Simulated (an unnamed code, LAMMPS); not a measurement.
# Glassy 38BaO-62TiO2 (mol %) (110 atoms): where an added charge goes, part 2 of 4

Aim: add and remove one electron in glassy 38BaO-62TiO2 (mol %) (110 atoms), with atoms held and relaxed, and read trapping energy and localisation.

unnamed code; Kohn-Sham DFT, PBE, PAW (set soft_1), plane waves.

The cell: 16 Ba, 26 Ti and 68 O. The quench rate of 20 K/ps is many orders above laboratory rates. The starting topology of bonds comes from the classical model. The Brillouin zone is sampled at Γ only, in a cell whose shortest periodic width is 12 Å. The levels lack spin–orbit coupling.

So far. Step 2 (Single point at the start): The r.m.s. force at the start is 0.69 eV/Å. Step 3 (Relaxation): The relaxation converged after 34 steps, 7.65 eV below its start, with a largest force component of 0.044 eV/Å.

## Step 4: Single point at the relaxed geometry

One more single point at the end of the walk gives the fuller output and checks the residual forces.

Contents of input.yaml:

```yaml
crystal:
  lattice:
    - [11.80797, 0.0, 0.0]
    - [0.0, 11.80797, 0.0]
    - [0.0, 0.0, 11.80797]
  atoms:
    - { symbol: Ba, position: [0.83092, 0.33707, 0.59882] }
    - { symbol: Ba, position: [0.48714, 0.2216, 0.40957] }
    - { symbol: Ba, position: [0.68131, 0.01367, 0.60225] }
    - { symbol: Ba, position: [0.99527, 0.1626, 0.1416] }
    - { symbol: Ba, position: [0.31435, 0.72446, 0.33001] }
    - { symbol: Ba, position: [0.31748, 0.3871, 0.90808] }
    [... 98 atom lines left out ...]
    - { symbol: O, position: [0.66915, 0.50259, 0.32952] }
    - { symbol: O, position: [0.85855, 0.57236, 0.4717] }
    - { symbol: O, position: [0.63052, 0.61023, 0.52639] }
    - { symbol: O, position: [0.16971, 0.05242, 0.03897] }
    - { symbol: O, position: [0.27925, 0.61781, 0.86072] }
    - { symbol: O, position: [0.50214, 0.40577, 0.78458] }
kpoints:
  mp_grid: { grid: [1, 1, 1] }
hamiltonian:
  xc: pbe
  pseudopotentials: { kind: paw, paw: { folder: soft_1 } }
scf:
  occupations: { method: fixed }
output:
  forces: true
  stress: true
  populations: true
  dos:
    method: { smearing: { sigma: 0.1 } }
    de: 0.1
    projected: { site_lists: { Ba: [Ba], O: [O], Ti: [Ti] } }
  eigenvalues: true
  write_density: true
  write_potential: true
  volumetric_format: npy
  elf: true
```

Command:

```sh
> dft run input.yaml --threads 4 --pin off --max-ram 8192MiB --backend cpu --events-out ev --progress --plain --runs-dir out
```

Numbers of over 12 decimals in the logs are rounded to 6 here.

Output:

```text
[...]
Crystal: 110 atoms, lattice volume = 1646.363 Å³
Basis set: ecut = 420 eV, 32231 PW (Γ), exchange–correlation on 160×160×160 points (8 copies of the dense FFT grid, shifted against one another)
Bands: 550, of which v1, the nominal top of the filled ones, is band 440 counted from 1 (439 counted from 0)
Symmetry: 1 space group operations
[...]
k-points: 1
[...]
SCF iter   1: F=—  HF=-198954.558388 eV  |F-HF|=—  |Δ(HF+E_count)|=         —  Δρ=4.96e-2  dr2=8.96e1  ethr=3.10e-3  ⟨swp⟩=5.0  Hψ=1763  notcnv=0  defer=106
[...]
SCF iter  17: F=-198935.838623 eV  HF=-198935.838623 eV  |F-HF|=1.00e-8  |Δ(HF+E_count)|=   1.73e-8  Δρ=1.27e-6  dr2=3.25e-8  ethr=1.14e-11  ⟨swp⟩=16.0  Hψ=4277  notcnv=0
SCF 1 converged in 17 iterations: F = -198935.838623 eV  dr2 = 3.25e-8
[...]
SCF converged after 17 iterations
Free energy (F): -198935.838623 eV
[...]
Internal energy: -198935.838623 eV  (E = F + TS)
E sigma→0 (E₀):  -198935.838623 eV
Fermi energy:    7.139994 eV
[...]
--- Forces (eV/Å), atoms counted from 1 ---
  atom   1  Ba     0.01241020     0.00947470    -0.00178116
  atom   2  Ba     0.00037932    -0.00075126    -0.00001214
  atom   3  Ba    -0.02231053    -0.01007191     0.02101957
  atom   4  Ba     0.00451086     0.00540837    -0.00063561
  atom   5  Ba    -0.00505779    -0.01562702    -0.01053992
  atom   6  Ba    -0.00076321    -0.00379429    -0.00493138
  atom   7  Ba    -0.00705732     0.00123801    -0.01126095
  atom   8  Ba    -0.01032435     0.00042299    -0.00553889
  atom   9  Ba     0.00280370    -0.00256930     0.00672679
  atom  10  Ba    -0.00064370    -0.00257446     0.00395370
  atom  11  Ba    -0.00088323    -0.00455355     0.00341829
  atom  12  Ba     0.00546096    -0.00401574     0.01395917
  atom  13  Ba     0.02154065    -0.00023086     0.01150868
  atom  14  Ba     0.00120690     0.00529450    -0.00569835
[...]
atom 109  O      0.00039387     0.00952209    -0.00623182
  atom 110  O     -0.00856245     0.00318988    -0.00016524
  max |Σ_I F_I| component: 1.06e-4 eV/Å
--- Stress (GPa, compression-positive) ---
        1.300205       0.440002       0.123783
        0.440002       1.869294       1.045357
        0.123783       1.045357       1.028212
  P = ⅓ Tr σ = 1.3992 GPa (13.992 kbar)
--- Band table (eV) ---
[...]
--- Löwdin populations: 110 sites ---
  site symbol       q [e]
     0     Ba      8.2004
     1     Ba      8.2051
     2     Ba      8.2103
[...]
109      O      6.9710
  spilling = 0.007051 (of n_electrons = 880.000000)
```

Elapsed: 35 s, on 4 threads of Intel Xeon Platinum 8488C (Sapphire Rapids), shared host; peak memory 2.6 GiB; 2.2 min of CPU time.

Read from the output:

| Quantity | Value |
| --- | --- |
| free energy | -198935.8386 eV |
| free energy per atom | -1808.5076 eV/atom |
| SCF cycles | 17 |
| pressure | 1.399 GPa |
| r.m.s. force component | 0.00981 eV/Å |
| longest force | 0.05454 eV/Å |
| Fermi energy | 7.14 eV |
| gap (highest filled to lowest empty level) | 2.9 eV |
| spilling of the projection | 0.007051 |

Löwdin charges by element (they lack the spilled electrons, 0.056 e an atom on average):

| element | coordination | atoms | mean charge (e) | spread | least | most |
| --- | --- | --- | --- | --- | --- | --- |
| Ba | all | 16 | 1.79 | 0.007 | 1.78 | 1.80 |
| O | all | 68 | -0.816 | 0.0677 | -1.05 | -0.687 |
| Ti | all | 26 | 1.27 | 0.041 | 1.16 | 1.32 |

States in the cell by windows of 1 eV, zero at the Fermi level; the larger projections on atomic orbitals stand beside the total:

| from (eV) | to (eV) | total | O p | Ti d | Ba p |
| --- | --- | --- | --- | --- | --- |
| -14 | -12 | 0.0 | 0.0 | 0.0 | 0.0 |
| -12 | -11 | 2.0 | 0.1 | 0.0 | 1.9 |
| -11 | -10 | 79.3 | 2.9 | 0.5 | 74.2 |
| -10 | -9 | 14.7 | 0.5 | 0.1 | 13.5 |
| -9 | -5 | 0.0 | 0.0 | 0.0 | 0.0 |
| -5 | -4 | 4.0 | 2.9 | 0.8 | 0.0 |
| -4 | -3 | 104.8 | 75.9 | 22.9 | 0.8 |
| -3 | -2 | 106.7 | 83.6 | 17.1 | 1.3 |
| -2 | -1 | 107.2 | 91.9 | 9.7 | 1.1 |
| -1 | 0 | 84.2 | 77.7 | 3.4 | 0.7 |
| 0 | 1 | 1.0 | 0.9 | 0.0 | 0.0 |
| 1 | 2 | 0.0 | 0.0 | 0.0 | 0.0 |
| 2 | 3 | 6.8 | 0.7 | 5.8 | 0.0 |
| 3 | 4 | 71.0 | 9.5 | 56.6 | 0.0 |
| 4 | 5 | 85.4 | 15.5 | 58.6 | 0.1 |

With fixed occupations the program's Fermi level is the highest filled level; weight inside the gap is the broadening of levels at its edges.

Between -26 and -14 eV lie 168 more states.

The stored curve holds about 672 of the 880 electrons; the rest, give or take the few that broadening carries across the Fermi level, lie in deeper levels below its range.

The levels nearest the highest filled one (over half full), pooled over k-points and spins:

| level less the highest filled one (eV) | occupation |
| --- | --- |
| -0.245 | 2 |
| -0.233 | 2 |
| -0.205 | 2 |
| -0.178 | 2 |
| -0.0408 | 2 |
| 0 | 2 |
| 2.90 | 0 |
| 2.93 | 0 |
| 2.99 | 0 |
| 3.03 | 0 |
| 3.10 | 0 |
| 3.14 | 0 |

ELF in the bc plane at fractional x = 0.472, with atoms of Ba and Ti and O within 0.2 Å of it. It is the smooth field of the valence electrons, not physical close to the nuclei.

Values, 13 rows by 16 columns, each cell a mean:
```
0.34 0.42 0.26 0.53 0.47 0.08 0.02 0.11 0.42 0.31 0.24 0.63 0.60 0.17 0.05 0.13
0.84 0.83 0.59 0.05 0.04 0.18 0.36 0.27 0.04 0.04 0.43 0.71 0.74 0.39 0.02 0.33
0.54 0.67 0.33 0.06 0.12 0.64 0.78 0.73 0.19 0.57 0.49 0.36 0.38 0.10 0.02 0.13
0.26 0.08 0.43 0.61 0.18 0.28 0.66 0.44 0.50 0.49 0.44 0.70 0.07 0.02 0.18 0.46
0.31 0.19 0.77 0.66 0.46 0.07 0.09 0.05 0.39 0.69 0.71 0.61 0.05 0.05 0.16 0.45
0.04 0.08 0.43 0.50 0.24 0.12 0.24 0.08 0.25 0.28 0.15 0.04 0.24 0.61 0.43 0.11
0.04 0.04 0.41 0.65 0.53 0.13 0.15 0.08 0.39 0.58 0.21 0.02 0.43 0.78 0.76 0.32
0.02 0.16 0.79 0.22 0.68 0.39 0.05 0.10 0.13 0.16 0.06 0.02 0.12 0.37 0.34 0.11
0.08 0.07 0.55 0.74 0.75 0.22 0.35 0.71 0.69 0.31 0.04 0.06 0.05 0.34 0.60 0.51
0.20 0.03 0.06 0.09 0.07 0.03 0.41 0.74 0.71 0.40 0.04 0.04 0.06 0.62 0.68 0.78
0.05 0.02 0.04 0.05 0.04 0.02 0.08 0.18 0.16 0.10 0.03 0.12 0.19 0.21 0.50 0.31
0.09 0.04 0.25 0.61 0.50 0.08 0.04 0.27 0.65 0.65 0.22 0.30 0.48 0.37 0.71 0.42
0.32 0.06 0.54 0.66 0.77 0.25 0.02 0.48 0.72 0.72 0.23 0.09 0.13 0.08 0.25 0.28
```
Columns run along b (11.8 Å), rows up along c (11.8 Å). Atoms in or near the plane, at fractional coordinates: Ba at (0.22, 0.41), Ba at (0.62, 0.71), Ti at (0.90, 0.11), O at (0.91, 0.27), O at (0.55, 0.05), O at (0.22, 0.03), O at (0.20, 0.65), O at (0.49, 0.29), O at (0.74, 0.89).

Valence density in the bc plane at fractional x = 0.472, with atoms of Ba and Ti and O within 0.2 Å of it. It is the smooth field of the valence electrons, not physical close to the nuclei.

Ten steps, logarithmic in the rise over the least value, from '0' (0.01 × 1e0 e/Å³) to '9' (8.72 × 1e0 e/Å³), each cell a mean:
```
222222454310000123332223432100112
344432111100000000111247874210012
455542100001111100001258985210012
455542100012444310001236764200012
344431000024687521233333321000001
122211111124677522455553100000011
211113443223444323554554200000122
211136875432221113555554200000123
110147986421100002455542100001122
100135664211110001223221000122211
000012222111111112332100002455421
000012333211111124443100013687531
000124555431111234442100013576521
000135555541001233321000001343210
000135555541001233210000000111110
000024555431013565320000001123331
100001232210025798521000001357863
100000000000024787521000001368974
100000000000012344310000001246753
000000000000001122210000111245542
110001121100000123321001223479973
211012455310000246763211233489984
321124798520001268985211122246653
321124798520000247864211111112223
```
Columns run along b (11.8 Å), rows up along c (11.8 Å). Atoms in or near the plane, at fractional coordinates: Ba at (0.22, 0.41), Ba at (0.62, 0.71), Ti at (0.90, 0.11), O at (0.91, 0.27), O at (0.55, 0.05), O at (0.22, 0.03), O at (0.20, 0.65), O at (0.49, 0.29), O at (0.74, 0.89).

The highest filled and lowest empty levels differ by 2.90 eV (at Γ alone); a semilocal functional tends to put such gaps too low. In a disordered cell it changes from sample to sample, and tail or defect levels can set it. Mean Löwdin charges: Ba +1.79, O -0.82, Ti +1.27 e (they miss 0.71 % of the electrons, so they add up to more than the cell's charge). The largest share in the top eV of filled states is O p (94 % of the projected weight), and in the lowest eV of empty states Ti d (84 % of the projected weight).

## Step 5: An extra electron, atoms held

The electron count changes by one with the atoms held: a vertical process, on a uniform background, with spin and a narrow Fermi–Dirac smearing. Its energy against the neutral cell hangs on the program's zero of potential.

Contents of input.yaml:

```yaml
crystal:
  lattice:
    - [11.80797, 0.0, 0.0]
    - [0.0, 11.80797, 0.0]
    - [0.0, 0.0, 11.80797]
  atoms:
    [... the 110 atom lines of step 4 ...]
total_charge: -1
kpoints:
  mp_grid: { grid: [1, 1, 1] }
hamiltonian:
  xc: pbe
  pseudopotentials: { kind: paw, paw: { folder: soft_1 } }
scf:
  occupations: { method: fermi_dirac, width: 0.01 }
  lower_state_search: "off"
output:
  forces: true
  stress: true
  populations: true
  dos:
    method: { smearing: { sigma: 0.15 } }
    de: 0.1
    projected: { site_lists: { Ba: [Ba], O: [O], Ti: [Ti] } }
  eigenvalues: true
  write_density: true
  write_potential: true
  volumetric_format: npy
magnetization:
  spin_polarized: true
  initial_magnetization: 1
```

Output:

```text
[...]
Crystal: 110 atoms, lattice volume = 1646.363 Å³
Basis set: ecut = 420 eV, 32231 PW (Γ), exchange–correlation on 160×160×160 points (8 copies of the dense FFT grid, shifted against one another)
Bands: 551, of which v1, the nominal top of the filled ones, is band 441 counted from 1 (440 counted from 0)
Symmetry: 1 space group operations
[...]
k-points: 1
[...]
Starting moments: Σ|m| = 1 μB on 110 of 110 sites
[...]
SCF iter   1: F=—  HF=-198945.792492 eV  |F-HF|=—  |Δ(HF+E_count)|=         —  Δρ=2.77e-2 (↑2.77e-2 ↓2.49e-2)  dr2=1.06e2  dr2_m=4.30e-1  M=1.000 μB ∫|m|=1.083 μB  β_m=1.00  ethr=3.10e-3  ⟨swp⟩=6.0  Hψ=4292  notcnv=0  defer=76
[...]
spin=Collinear: Resta preconditioning applied to the charge; magnetization (m = ρ↑ − ρ↓) channel mixes plain (no charge-response kernel on spin).
SCF iter   2: F=—  HF=-198934.873126 eV  |F-HF|=—  |Δ(HF+E_count)|=         —  Δρ=1.86e-2 (↑1.86e-2 ↓1.74e-2)  dr2=4.37e1  dr2_m=2.60e-1  M=0.776 μB ∫|m|=0.879 μB  β_m=0.30  ethr=3.10e-3  ⟨swp⟩=2.0  Hψ=2093  notcnv=0  defer=200
[...]
SCF iter  14: F=—  HF=-198925.730923 eV  |F-HF|=—  |Δ(HF+E_count)|=   3.94e-3  Δρ=1.09e-3 (↑1.09e-3 ↓3.82e-4)  dr2=4.87e-2  dr2_m=4.90e-3  M=1.000 μB ∫|m|=1.176 μB  β_m=0.30  ethr=4.13e-6  ⟨swp⟩=3.5  Hψ=984  notcnv=0  defer=174
[...]
spin-set hold released at iteration 14 (site moments contracting): the magnetisation degrees of freedom join the quasi-Newton model from the next iteration; the mixer history was flushed
SCF iter  15: F=—  HF=-198925.739710 eV  |F-HF|=—  |Δ(HF+E_count)|=   8.79e-3  Δρ=3.45e-3 (↑3.45e-3 ↓3.57e-4)  dr2=4.76e-1  dr2_m=4.17e-2  M=1.000 μB ∫|m|=1.191 μB  β_m=0.16  ethr=4.13e-6  ⟨swp⟩=6.0  Hψ=1944  notcnv=0  defer=174  recentre
SCF iter  16: F=—  HF=-198925.730571 eV  |F-HF|=—  |Δ(HF+E_count)|=   9.14e-3  Δρ=6.46e-4 (↑6.46e-4 ↓3.04e-4)  dr2=1.46e-2  dr2_m=2.19e-3  M=1.000 μB ∫|m|=1.181 μB  β_m=0.08  ethr=4.13e-6  ⟨swp⟩=4.5  Hψ=2078  notcnv=0  defer=174
[...]
SCF iter  30: F=-198925.734159 eV  HF=-198925.734159 eV  |F-HF|=9.52e-9  |Δ(HF+E_count)|=  1.46e-10  Δρ=6.96e-7 (↑6.96e-7 ↓2.33e-7)  dr2=1.51e-8  dr2_m=1.93e-9  M=1.000 μB ∫|m|=1.229 μB  β_m=0.37  ethr=1.10e-11  ⟨swp⟩=5.0  Hψ=5351  notcnv=0
SCF iter  31: F=-198925.734159 eV  HF=-198925.734159 eV  |F-HF|=1.75e-10  |Δ(HF+E_count)|=  6.11e-10  Δρ=2.10e-7 (↑2.10e-7 ↓1.33e-7)  dr2=1.72e-9  dr2_m=1.89e-10  M=1.000 μB ∫|m|=1.229 μB  ethr=1.71e-12  ⟨swp⟩=4.0  Hψ=4586  notcnv=0
SCF 1 converged in 31 iterations: F = -198925.734159 eV  dr2 = 1.72e-9
[...]
SCF converged after 31 iterations
Magnetization: 1.0000 μB (441.0000 up, 440.0000 down)
Absolute magnetization: 1.2287 μB (∫|ρ↑−ρ↓|, with the PAW one-centre terms)
[...]
Per-site moments (μB) at R_I (Å): [(0.000866416, 1.081789), (0.000233891, 1.072801), (0.000374376, 1.067064), (0.000476591, 1.052393), (0.000250886, 1.104655), [...]
Free energy (F): -198925.734159 eV
[...]
Internal energy: -198925.721854 eV  (E = F + TS)
E sigma→0 (E₀):  -198925.728006 eV
Entropy (-TS):   -0.012305 eV (-0.112 meV/atom)
Fermi energy:    10.170093 eV
[...]
Σ components = -198925.734159   (vs F -198925.734159, Δ=0.00e0)
--- Forces (eV/Å), atoms counted from 1 ---
  atom   1  Ba     0.03040512    -0.04428393     0.04614184
  atom   2  Ba     0.04891983     0.00486754    -0.04515663
  atom   3  Ba     0.08222075     0.04351780     0.03651301
  atom   4  Ba     0.00104114    -0.00294517    -0.11504432
[...]
atom 110  O     -0.00557324     0.03739490    -0.00200810
  max |Σ_I F_I| component: 2.15e-5 eV/Å
--- Stress (GPa, compression-positive) ---
        1.069977       0.441332       0.121154
        0.441332       1.692296       1.049683
        0.121154       1.049683       0.847367
  P = ⅓ Tr σ = 1.2032 GPa (12.032 kbar)
--- Band table (eV) ---
[...]
--- Löwdin populations: 110 sites ---
  site symbol       q [e]    m [muB]
     0     Ba      8.2033     0.0006
     1     Ba      8.2073     0.0002
     2     Ba      8.2123     0.0002
[...]
109      O      6.9746    -0.0003
  spilling = 0.007171 (of n_electrons = 881.000000)
```

Wall time 2.2 min (4 threads); peak memory 4.4 GiB; 8.3 min of CPU time.

An extra electron, atoms held: the energy stands 10.1 eV above that of the reference, with a moment of 1.00 μB.

The levels nearest the highest filled one (over half full), pooled over k-points and spins:

| level less the highest filled one (eV) | occupation |
| --- | --- |
| -3.07 | 1 |
| -3.05 | 1 |
| -3.05 | 1 |
| 0 | 0.696 |
| 0.0166 | 0.304 |
| 0.0923 | 0 |
| 0.123 | 0 |
| 0.128 | 0 |

Spin density in the bc plane at fractional x = 0.472, with atoms of Ba and Ti and O within 0.2 Å of it.

Ten even steps from '0' (-9.53 × 1e-3 e/Å³) to '9' (9.44 × 1e-3 e/Å³), each cell a mean:
```
555554455555554444555555555555555
555555555555555555555554445555555
555555555555555555555544455555555
555555555555555555555554445555555
555555555555555455555555555555555
555555555555555455555555555555555
555555455555555555555555555555555
555555545555555555555555555555555
555555555555555555555555555555555
555555455555555555555555555555555
555555555555555555555555555445555
555555555555555555555555554445555
555555555555555665555555555455555
555555555555555565555555555555555
555555555555555555555555555555555
555555555555544444455555555555555
555555555555544423445555555544445
555555555555554433455555555543444
555555555555555555555555555554445
555555555555555555665555555555555
555555555555555555665555555579965
555554444445555554334555555569965
555554323444455441014555555567655
555554444444544442345555555555555
```
Columns run along b (11.8 Å), rows up along c (11.8 Å). Atoms in or near the plane, at fractional coordinates: Ba at (0.22, 0.41), Ba at (0.62, 0.71), Ti at (0.90, 0.11), O at (0.91, 0.27), O at (0.55, 0.05), O at (0.22, 0.03), O at (0.20, 0.65), O at (0.49, 0.29), O at (0.74, 0.89).

(Part 2 of 4 ends here.)

[Logs are printed without paths, hosts, clocks, repeated set-up lines and the standing remarks that a program may print on its own settings, such as how far it seeks lower states.]

[Hosts, paths, dates, database ids (printed as entryN), source tags and the programs' standing remarks are cut or masked in the printed files.]
